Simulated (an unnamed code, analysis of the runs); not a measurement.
# Scatterers in a linear C chain, part 3 of 3

Which defect blocks the current most, and in which spin?

unnamed code; DFT RPBE, plane waves, PAW; relaxation of a chain's period (the session's first sound run).

So far, transmission at the energy nearest the Fermi level, one spin: step 5 (transmission, 18 atoms, defect HH set into the chain) 0.0267; step 8 (transmission, 17 atoms, defect Li placed at the side, top site) 1.99; step 11 (the open system, 16 atoms, defect two C replaced by Sn, 3 periods apart) 2.00.

## 12. Landauer integrals, 16 atoms

This step: Landauer integrals over the computed T(E), interpolated linearly between its energies (analysis of the runs above).

This step gave:

| Item | Value |
| --- | --- |
| conductance at 300 K, interpolated from T(E) | 1.997 G₀ |
| thermopower at 300 K | -0.01403 μV/K |
| Lorenz number over L0 | 0.9951 |

T(E) held rigid; rough near sharp steps of T(E). The conductance at 300 K by shift of the leads' level:

shift of the leads' level (eV), conductance at 300 K (G₀) and a bar:
```
    -1.65       0.12 
    -1.55       0.14 
    -1.40       0.20 #
    -1.30       0.24 ##
    -1.20       0.30 ###
    -1.10       0.38 ####
    -0.95       0.55 #######
    -0.85       0.69 #########
    -0.75       0.88 ############
    -0.65       1.09 ###############
    -0.50       1.43 #####################
    -0.40       1.65 ########################
    -0.30       1.81 ###########################
    -0.15       1.96 #############################
    -0.05       1.99 ##############################
     0.05       1.99 ##############################
     0.15       1.98 ##############################
     0.30       1.95 #############################
     0.40       1.93 #############################
     0.50       1.93 #############################
     0.65       1.94 #############################
     0.75       1.96 #############################
     0.85       1.97 ##############################
     0.95       1.99 ##############################
     1.10       2.00 ##############################
     1.20       1.98 ##############################
     1.30       1.95 #############################
     1.40       1.90 ############################
     1.55       1.78 ###########################
     1.65       1.69 #########################
```

T(E) held rigid; rough near sharp steps of T(E). Table of thermopower at 300 K by shift of the leads' level:

shift of the leads' level (eV), thermopower at 300 K (μV/K) and a bar from the least value:
```
     -1.6      -13.5 ######
     -1.4      -15.3 ###
     -1.2      -16.8 #
     -1.0      -17.7 
     -0.8      -17.1 #
     -0.6      -14.0 #####
     -0.4       -8.6 #############
     -0.2       -3.2 ####################
      0.0        0.0 ########################
      0.2        0.8 ##########################
      0.4        0.3 #########################
      0.6       -0.3 ########################
      0.8       -0.7 ########################
      1.0       -0.3 ########################
      1.2        0.8 ##########################
      1.4        2.4 ############################
      1.6        4.0 ##############################
```

The two levels move by half the bias each and T(E) is held rigid. Current from the zero-bias T(E) against bias:

```csv
bias (V),current from the zero-bias T(E) (μA)
0.000,0
0.100,15.5
0.200,30.9
0.300,46.2
0.400,61.4
0.500,76.3
0.600,91.1
0.700,105
0.800,120
0.900,133
1.000,146
1.100,159
1.200,172
1.300,184
1.400,195
1.500,206
1.600,217
1.700,228
1.800,238
1.900,248
2.000,257
```

The thermopower is -0.0140 μV/K. The Lorenz ratio is 1.00, where the Wiedemann-Franz law gives 1. Moving the level by up to 0.1 eV either way gives -1.2 to 0.61 μV/K.

## 13. A repeat with changed settings: output.transmission.reduced_basis = false

This step: DFT RPBE, plane waves, PAW; transmission of a junction in a chain; changed: output.transmission.reduced_basis = false (unnamed code).

System of this step: linear C chain, HH set into the chain. The cell holds 18 atoms: 16 C and 2 H. Its edges and angles: a = 7.500 Å, b = 7.500 Å, c = 22.057 Å, α = 90.0°, β = 90.0°, γ = 90.0°. Regions: held atoms, 7 atoms (7 C); free atoms, 11 atoms (9 C and 2 H). Vacuum lies along a and b. The structure's axis is c.

The atoms of the transmission run (HH set into the chain) are kept and the input is varied, to see whether the result depends on it. The ELF is not written this time.

The input, input.yaml:

```yaml
crystal:
  lattice:
    - [7.5, 0.0, 0.0]
    - [0.0, 7.5, 0.0]
    - [0.0, 0.0, 22.0570434259]
  atoms:
    - { symbol: C, position: [0.5, 0.5, 0.0] }
    - { symbol: C, position: [0.5, 0.5, 0.058336364] }
    - { symbol: C, position: [0.5, 0.5, 0.116672728] }
    - { symbol: C, position: [0.5, 0.5, 0.175009092] }
    - { symbol: C, position: [0.5, 0.5, 0.230601476] }
    - { symbol: C, position: [0.5, 0.5, 0.2887771008] }
    - { symbol: C, position: [0.5, 0.5, 0.3440014763] }
    - { symbol: C, position: [0.5, 0.5, 0.4028740367] }
    - { symbol: C, position: [0.5, 0.5, 0.4573356261] }
    - { symbol: C, position: [0.5, 0.5, 0.5984360725] }
    - { symbol: C, position: [0.5, 0.5, 0.6529373757] }
    - { symbol: C, position: [0.5, 0.5, 0.711726624] }
    - { symbol: C, position: [0.5, 0.5, 0.7670830036] }
    - { symbol: C, position: [0.5, 0.5, 0.824990908] }
    - { symbol: C, position: [0.5, 0.5, 0.883327272] }
    - { symbol: C, position: [0.5, 0.5, 0.941663636] }
    - { symbol: H, position: [0.5, 0.5, 0.5034501977] }
    - { symbol: H, position: [0.5, 0.5, 0.5523246215] }
kpoints:
  mp_grid: { grid: [1, 1, 6] }
scf:
  occupations: { method: fermi_dirac, width: 0.05 }
hamiltonian:
  xc: rpbe
output:
  transmission:
    e_range: [-2, 2]
    de: 0.035
    kmesh: [1, 1]
    reduced_basis: false
    leads: [[15, 0]]
  dos: { projected: true, e_range: [-4, 3] }
  write_potential: true
  write_density: true
  volumetric_format: npy
```

On the command line:

```bash
dft run input.yaml --threads 4 --pin off --max-ram 8192MiB --backend cpu --events-out ev --progress --plain --runs-dir out
```

The job ended after 2.4 min (4 threads of AMD EPYC 9R14 (Zen 4), shared host; peak memory 3 GiB).

This step gave:

- transmission at the energy nearest the Fermi level, one spin: 0.02667
- step of the lead's Hamiltonian: 5.8 meV
- conductance of the junction: 0.02673 G₀

Table of transmission, one spin by energy, zero at the Fermi level:

```csv
energy (eV),"transmission, one spin"
-2.00,0.0264
-1.90,0.0255
-1.79,0.0247
-1.69,0.0239
-1.58,0.0232
-1.48,0.0226
-1.37,0.0222
-1.23,0.0218
-1.12,0.0217
-1.02,0.0217
-0.92,0.0219
-0.81,0.0221
-0.70,0.0224
-0.60,0.0228
-0.49,0.0233
-0.39,0.0239
-0.28,0.0245
-0.18,0.0252
-0.07,0.0261
-0.01,0.0267
0.07,0.0273
0.17,0.0284
0.28,0.0297
0.38,0.0311
0.48,0.0327
0.59,0.0345
0.69,0.0366
0.80,0.0390
0.91,0.0418
1.01,0.0449
1.11,0.0485
1.22,0.0527
1.36,0.0592
1.47,0.0649
1.57,0.0713
1.68,0.0786
1.78,0.0869
1.89,0.0961
1.99,0.106
```

The open channels of the lead, one spin stays at 2 for energy from -2 to 1.99 eV.

It took 2.4 min against 15 s for the run it varies, and the conductance is 0.0267 G₀ against 0.0267 G₀.

The transmission at the energy nearest the Fermi level, one spin, channels at the energy nearest the Fermi level, one spin, step of the lead's Hamiltonian and conductance of the junction stay within 0.2 % plus 0.001 of the run it varies.

## 14. Outcome

| Item | Value |
| --- | --- |
| conductance of the perfect wire | 2.00 G₀ |
| conductance, HH set into the chain | 0.0267 G₀ |
| thermopower, HH set into the chain | -2.50 μV/K |
| conductance, Li placed at the side, top site | 1.99 G₀ |
| thermopower, Li placed at the side, top site | -0.00905 μV/K |
| conductance, two C replaced by Sn, 3 periods apart | 2.00 G₀ |
| thermopower, two C replaced by Sn, 3 periods apart | -0.0140 μV/K |

In words: The lowest conductance comes with HH set into the chain (0.0267 G₀) and the highest with two C replaced by Sn, 3 periods apart (2.00 G₀). With HH set into the chain, 1 % of the conductance of that run's own lead (2.00 G₀) is left, so it blocks most of the current. With Li placed at the side, top site, 100 % of the conductance of that run's own lead (2.00 G₀) is left, so it scatters little at the Fermi level. With two C replaced by Sn, 3 periods apart, 100 % of the conductance of that run's own lead (2.00 G₀) is left, so it scatters little at the Fermi level. Transport is coherent and elastic here: the atoms are frozen, so scattering by vibrations plays no part. Adsorbates are named by the site where they were placed; the distances after each relaxation show where they ended. The free region is short: held atoms still bear up to 4.7 eV/Å after a relaxation, and in that cell it isn't centred on the defect. In 2 runs the program finds the step of the lead's Hamiltonian too large, so longer leads may change the transmission. A cell with an odd number of electrons ran without spin; a level of the scatterer near the Fermi level could split if spin were allowed. The lead's cell of one atom keeps the chain straight and evenly spaced; a zigzag or dimerised form may lie lower.

[Logs are printed without paths, hosts, clocks, repeated set-up lines and the standing remarks that a program may print on its own settings, such as how far it seeks lower states.]

[Hosts, paths, dates, database ids (printed as entryN), source tags and the programs' standing remarks are cut or masked in the printed files.]
